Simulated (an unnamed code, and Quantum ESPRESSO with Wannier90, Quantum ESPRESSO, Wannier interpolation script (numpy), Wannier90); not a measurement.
# Do two codes agree on the Hall response of 1T HfTe2 monolayer?

Aim: run one cell of 1T HfTe2 monolayer through two programs and see how far the Hall conductivities agree, and at what cost.

Main program and level: unnamed code, and Quantum ESPRESSO with Wannier90; PBE, plane waves, spinors with spin–orbit coupling; Wannier interpolation.

## 1. Starting point

The cell holds 3 atoms: 1 Hf and 2 Te. Its edges and angles: a = 4.294 Å, b = 4.294 Å, c = 16.610 Å, α = 90.0°, β = 90.0°, γ = 120.0°. own sheet built from covalent radii, 13 A of vacuum; start for a relaxation. Vacuum lies along c.

 

## 2. Coarse relaxation

The built sheet is only a guess, so atoms and in-plane cell are relaxed first, cheaply: no spin–orbit coupling and a coarse mesh. The height of the cell is held.

File input.yaml:

```yaml
crystal:
  lattice:
    - [4.29436, 0.0, 0.0]
    - [-2.14718, 3.719025, 0.0]
    - [0.0, 0.0, 16.61]
  atoms:
    - { symbol: Hf, position: [0.0, 0.0, 0.5] }
    - { symbol: Te, position: [0.33333333, 0.66666667, 0.60873186] }
    - { symbol: Te, position: [0.66666667, 0.33333333, 0.39126814] }
kpoints:
  mp_grid: { grid: [5, 5, 1] }
scf:
  occupations: { method: fermi_dirac, width: 0.05 }
  max_iter: 100
  lower_state_search: "off"
hamiltonian:
  xc: pbe
  pseudopotentials: { kind: paw, paw: { folder: soft_1 } }
relax:
  adjacent_minimum: "off"
  f_tol: 0.05
  max_steps: 40
  cell: { fix: [c, alpha, beta] }
```

On the command line:

```sh
dft run input.yaml --threads 4 --pin off --max-ram 10240MiB --backend cpu --events-out ev --progress --plain --runs-dir out
```

Numbers of over 12 decimals in the logs are rounded to 6 here.

Log:

```text
Engine: dft, aarch64-unknown-linux-gnu
Pseudopotentials: kind: paw
Pseudopotential: Hf, paw, valence charge 26, recommended cutoff 420 eV (normal), soft_1/Hf.paw
Pseudopotential: Te, paw, valence charge 16, recommended cutoff 420 eV (normal), soft_1/Te.paw
Functional definition: PBE
  parameter kappa = 0.804
  parameter beta = 0.066725
  exchange = pbe_x(kappa = kappa, mu = beta*pi^2/3)
[...]
F+E_penalty+E_count = -29684.73023060 eV   max|allowed force component| = 7.164e-3 eV/Å   (the final SCF, on the basis selected at the relaxed cell)
  cell:  # Å, volume = 225.8757 Å³
    - [3.962640, 0.0, 0]
    - [-1.981320, 3.431747, 0]
    - [0, 0, 16.61]
  atoms:
    - { symbol: Hf, position: [0, 0, 0.500000] }
    - { symbol: Te, position: [0.333333, 0.666667, 0.607346] }
    - { symbol: Te, position: [0.666667, 0.333333, 0.392654] }
[key lines of the parts left out:]
SCF converged after 8 iterations
Free energy (F): -29684.730231 eV
Fermi energy:    1.512244 eV
P = ⅓ Tr σ = -0.0312 GPa (-0.312 kbar)
```

It took 4.7 s on 4 threads of Arm Neoverse V2, shared host; peak memory 0.52 GiB; 15 s of CPU time.

The steps of the relaxation:

| step | energy less that of the first step (eV) | largest force component (eV/Å) | pressure (GPa) | volume (Å³) |
| --- | --- | --- | --- | --- |
| 1 | 0.0000 | 1.1856 | -2.97 | 265.28 |
| 2 | -0.3255 | 0.4559 | -0.15 | 252.72 |
| 3 | -0.4470 | 0.1067 | -0.32 | 237.62 |
| 4 | -0.4692 | 0.1229 | 0.22 | 219.20 |
| 5 | -0.4825 | 0.0079 | -0.03 | 225.88 |
| 6* | -0.4806 | 0.0072 | -0.03 | 225.88 |

Relaxation steps marked * repeat the geometry before them on a plane-wave basis chosen anew for their cell, so energy and pressure can jump there.

Forces are held to the 12 operations that the run works with; a distortion that breaks them can't arise in this run.

```
cell as run  before  after  change
      a (Å)   4.294  3.963  -7.7 %
      b (Å)   4.294  3.963  -7.7 %
```

The atoms that moved most (Å, along periodic axes as changes of fractional coordinates times the final cell, across vacuum about the mean position):

| atom | dx | dy | dz | length |
| --- | --- | --- | --- | --- |
| Te2 | 0.000 | 0.000 | -0.023 | 0.023 |
| Te3 | 0.000 | 0.000 | 0.023 | 0.023 |

The relaxed structure:

```cif
data_structure
_symmetry_space_group_name_H-M 'P 1'
_symmetry_Int_Tables_number 1
_cell_length_a 3.9626
_cell_length_b 3.9626
_cell_length_c 16.6100
_cell_angle_alpha 90.000
_cell_angle_beta 90.000
_cell_angle_gamma 120.000
_cell_volume 225.88
loop_
_atom_site_label
_atom_site_type_symbol
_atom_site_fract_x
_atom_site_fract_y
_atom_site_fract_z
_atom_site_occupancy
Hf1 Hf 0.00000 0.00000 0.50000 1
Te2 Te 0.33333 0.66667 0.60735 1
Te3 Te 0.66667 0.33333 0.39265 1
```

## 3. Relaxation

A finer mesh and a tighter force limit finish the relaxation; a new start also renews the basis for the changed cell.

input.yaml, the sections that differ from step 2:

```yaml
crystal:
  lattice:
    - [3.9626399499, 0.0, 0.0]
    - [-1.9813199749, 3.4317468626, 0.0]
    - [0.0, 0.0, 16.61]
  atoms:
    - { symbol: Hf, position: [0.0, 0.0, 0.5] }
    - { symbol: Te, position: [0.3333333333, 0.6666666667, 0.6073462056] }
    - { symbol: Te, position: [0.6666666667, 0.3333333333, 0.3926537944] }
kpoints:
  mp_grid: { grid: [7, 7, 1] }
relax:
  adjacent_minimum: "off"
  f_tol: 0.01
  max_steps: 60
  cell: { fix: [c, alpha, beta] }
# scf, hamiltonian: as in step 2
```

Log:

```text
[...]
Crystal: 3 atoms, lattice volume = 225.876 Å³
Basis set: ecut = 420 eV, 4459 PW (Γ), exchange–correlation on 54×54×240 points (8 copies of the dense FFT grid, shifted against one another)
Bands: 35, of which v1, the nominal top of the filled ones, is band 29 counted from 1 (28 counted from 0)
Symmetry: 12 space group operations
[...]
k-points: 8 of 49
[...]
-0.000000       0.000000       0.018298
  P = ⅓ Tr σ = 0.0234 GPa (0.234 kbar)
--- Relaxed structure (3 steps of the walk, 2 accepted, 1 SCFs on fresh bases) ---
[...]
cell:  # Å, volume = 227.0725 Å³
    - [3.973124, -2.8943919169250917e-11, 0]
    - [-1.986562, 3.440827, 0]
    - [0, 0, 16.61]
  atoms:
    - { symbol: Hf, position: [0, 0, 0.500000] }
    - { symbol: Te, position: [0.333333, 0.666667, 0.606739] }
    - { symbol: Te, position: [0.666667, 0.333333, 0.393261] }
[key lines of the parts left out:]
SCF converged after 6 iterations
Free energy (F): -29684.767758 eV
Fermi energy:    1.458837 eV
```

The job ended after 3.4 s (4 threads; peak memory 0.53 GiB; 12 s of CPU time).

The steps of the relaxation:

```
step  energy less that of the first step (eV)  largest force component (eV/Å)  pressure (GPa)  volume (Å³)
   1                                   0.0000                          0.0450            0.01       225.88
   2                                   0.0006                          0.1017            0.13       227.83
   3                                  -0.0006                          0.0074            0.02       227.07
  4*                                  -0.0007                          0.0073            0.02       227.07
```

Relaxation steps marked * repeat the geometry before them on a plane-wave basis chosen anew for their cell, so energy and pressure can jump there. Relaxation step 2 was tried and not accepted.

The run keeps the 12 symmetry operations that it works with, so distortions that break them were not tested.

| cell as run | before | after | change |
| --- | --- | --- | --- |
| a (Å) | 3.963 | 3.973 | +0.3 % |
| b (Å) | 3.963 | 3.973 | +0.3 % |

The atoms that moved most (Å, along periodic axes as changes of fractional coordinates times the final cell, across vacuum about the mean position):

| atom | dx | dy | dz | length |
| --- | --- | --- | --- | --- |
| Te2 | 0.000 | 0.000 | -0.010 | 0.010 |
| Te3 | 0.000 | 0.000 | 0.010 | 0.010 |

The relaxed structure:

```xyz
3
Lattice="3.9731 0.0000 0.0000 -1.9866 3.4408 0.0000 0.0000 0.0000 16.6100" Properties=species:S:1:pos:R:3
Hf    0.0000    0.0000    8.3050
Te    0.0000    2.2939   10.0779
Te    1.9866    1.1469    6.5321
```

## 4. The state with spin–orbit coupling, the unnamed code

A spin Hall current needs spin–orbit coupling here, so the states are spinors from the start. The run fixes the density and the energy scale for the windows of the Wannier step. A path through the zone is solved too, as a test for the model.

File input.yaml:

```yaml
crystal:
  lattice:
    - [3.9731244942, 0.0, 0.0]
    - [-1.9865622471, 3.4408267444, 0.0]
    - [0.0, 0.0, 16.61]
  atoms:
    - { symbol: Hf, position: [0.0, 0.0, 0.5] }
    - { symbol: Te, position: [0.3333333333, 0.6666666667, 0.6067393096] }
    - { symbol: Te, position: [0.6666666667, 0.3333333333, 0.3932606904] }
kpoints:
  mp_grid: { grid: [6, 6, 1] }
  band_path:
    path:
      - [0.0, 0.0, 0.0]
      - [0.5, 0.0, 0.0]
      - [0.3333333333, 0.3333333333, 0.0]
      - [0.0, 0.0, 0.0]
    npoints: 15
scf:
  occupations: { method: fermi_dirac, width: 0.05 }
  n_extra_bands: 14
  max_iter: 120
  lower_state_search: "off"
hamiltonian:
  xc: pbe
  pseudopotentials: { kind: paw_fr, paw: { folder: soft_1 } }
magnetization:
  noncollinear: true
  spin_orbit: true
output:
  write_bands: true
  eigenvalues: true
checkpoint:
  write: ck
```

Log:

```text
[...]
non-collinear run that drives no moment, with spin-orbit: no starting moment large enough to seed its density (crystal.atoms[].spin), no starting occupations that ask for one, no magnetisation constraint and no magnetic field, so the semilocal B_xc is pinned to zero
Crystal: 3 atoms, lattice volume = 227.073 Å³
Basis set: ecut = 420 eV, 4459 PW (Γ)
[...]
k-point 0: bands = [... 54 lower, 1.5353, 1.5353, 2.1593, 2.1593, 2.2734, 2.2734, 2.4178, 2.4178, ... 10 higher]
  k-point 1: bands = [... 54 lower, 0.4618, 0.4618, 1.0696, 1.0696, 2.1710, 2.1710, 3.1327, 3.1327, ... 10 higher]
  k-point 2: bands = [... 54 lower, -0.1097, -0.1097, 0.5777, 0.5777, 1.6501, 1.6501, 3.6373, 3.6373, ... 10 higher]
  k-point 6: bands = [... 54 lower, -0.6930, -0.6930, -0.6676, -0.6676, 2.9955, 2.9955, 3.4215, 3.4215, ... 10 higher]
[key lines of the parts left out:]
SCF converged after 8 iterations
Magnetization: |M| = 0.0000 μB,  M = (+0.0000, +0.0000, +0.0000) μB
Free energy (F): -29708.845142 eV
Fermi energy:    1.491485 eV
```

It took 30 s on 4 threads; peak memory 1.4 GiB; 2 min of CPU time.

Numbers from this step:

| Property | Result |
| --- | --- |
| Fermi energy | 1.491 eV |

The run, held to time reversal, converged; its Fermi energy lies at 1.49 eV on this program's zero.

## 5. Topological invariants

The run restarts from the converged density, follows the filled states over planes of the zone, and reads parities where the symmetry of the state allows it.

input.yaml, the sections that differ from step 4:

```yaml
kpoints:
  mp_grid: { grid: [6, 6, 1] }
checkpoint:
  read: ck
output:
  topological_invariants: true
# crystal, scf, hamiltonian, magnetization: as in step 4
```

Log:

```text
[...]
Crystal: 3 atoms, lattice volume = 227.073 Å³
Basis set: ecut = 420 eV, 4459 PW (Γ)
Bands: 72, of which v1, the nominal top of the filled ones, is band 58 counted from 1 (57 counted from 0)
Symmetry: 12 space group operations + 12 with time reversal
[...]
k-points: 7 of 36
[...]
--- Topological invariants of the lowest 58 bands, as many as the electrons (of this functional, at the state reached) ---
  two sampled axes: the sheet's index is ν = 0
  bands 58 and 59 are separated throughout the plane, as estimated from the states at the SCF's k-points
  smallest direct gap kept (no minimum is searched for): 0.1141 eV, known to 4.7e-4 eV, at k = (0.0000, 0.0000, 0.0000) in reciprocal vectors
  plane       ν
  k3 = 0      0
[key lines of the parts left out:]
Converged-ψ floor refinement (derivative, response, wavefunction or occupation consumer): ⟨swp⟩=7.3  Hψ=2157  notcnv=0
SCF converged after 3 iterations
Magnetization: |M| = 0.0000 μB,  M = (+0.0000, +0.0000, +0.0000) μB
Free energy (F): -29708.845142 eV
Fermi energy:    1.491379 eV
```

The job ended after 30 s (4 threads; peak memory 1.3 GiB).

Planes of the zone:

```
normal   place  result
    b3  centre   ν = 0
```

Odd-parity filled bands at the time-reversal-invariant points:

```csv
k,odd bands
"(0.0, 0.0, 0.0)",38
"(0.0, 0.5, 0.0)",38
"(0.5, 0.0, 0.0)",38
"(0.5, 0.5, 0.0)",38
```

The Z₂ index is 0: no edge states are protected by time reversal. But these bands overlap the next ones in energy by 0.67 eV, so the system conducts: the index belongs to the lowest 58 bands, and no quantised response follows.

## 6. Wannier functions

Hall sums need up to millions of k-points, far too many to solve directly. Wannier functions carry the Hamiltonian from a coarse mesh to any point. States in the frozen window are kept exactly on the mesh, and the wide outer window gives the s and p orbitals states to project on.

Trial orbitals: Hf 6s, Hf 5d and Te 5p (24 spinor functions). The windows are counted from the Fermi energy of the run before: outer to 10.3 eV above it, frozen to 3.0 eV.

Changes to input.yaml since step 5:

```diff
@@ -25,2 +25,18 @@
 output:
-  topological_invariants: true
+  wannier:
+    kmesh: [4, 4, 1]
+    projections:
+      - { species: Hf, l: s, shell: 6 }
+      - { species: Hf, l: d, shell: 5 }
+      - { species: Te, l: p, shell: 5 }
+    seedname: w
+    disentanglement:
+      window: [-3.67, 11.77]
+      frozen_window: [-3.67, 4.49]
+      conv_tol: 1.0e-07
+      mix: 1.0
+    minimise: true
+    stability_check: false
+    conv_tol: 1.0e-05
+    max_iter: 1500
+    write_tb: true
```

Log:

```text
[...]
Crystal: 3 atoms, lattice volume = 227.073 Å³
Basis set: ecut = 420 eV, 4459 PW (Γ)
Bands: 72, of which v1, the nominal top of the filled ones, is band 58 counted from 1 (57 counted from 0)
Symmetry: 12 space group operations + 12 with time reversal
[...]
k-points: 7 of 36
Projection manifold: j_resolved (fully-relativistic pseudo-atomic orbitals)
[...]
WARN: <dir> 32 periodic images of 32 elements of H(R) lie 4.88e-4 to 1.95e-3 Å beyond their element's nearest image, near the 9.77e-4 Å window within which an element is shared among its images; whether they share it moves the interpolated H(k) by 1.3e-2 eV (Frobenius norm, root mean square over the Brillouin zone); at the model's own mesh points H(k) does not change
[key lines of the parts left out:]
SCF converged after 3 iterations
Magnetization: |M| = 0.0000 μB,  M = (+0.0000, +0.0000, +0.0000) μB
Free energy (F): -29708.845142 eV
Fermi energy:    1.491379 eV
```

The job ended after 40 s (4 threads; peak memory 1.4 GiB).

Read from the output:

```yaml
gauge_invariant_spread: 54.67 Å²
total_spread: 59.06 Å²
line_searches_of_the_spread: 502
subspace_iterations: 28
```

The run warns that some states missed the solver's threshold; the test on the path below shows whether that reached the model.

(Continued in part 2 of 3.)

[Logs and program files are shortened in this print: banners, set-up blocks, solver, clock and traceback lines can be left out without a mark of their own.]

[Logs are printed without paths, hosts, clocks, repeated set-up lines and the standing remarks that a program may print on its own settings, such as how far it seeks lower states.]

[Hosts, paths, dates, database ids (printed as entryN), source tags and the programs' standing remarks are cut or masked in the printed files.]

[Where a cell is said to come from a database of computed structures, the database is the Materials Project.]

[Lattice constants of own cells that a recipe calls measured were typed without a cited source.]

[This study's Quantum ESPRESSO runs used version 7.5.]
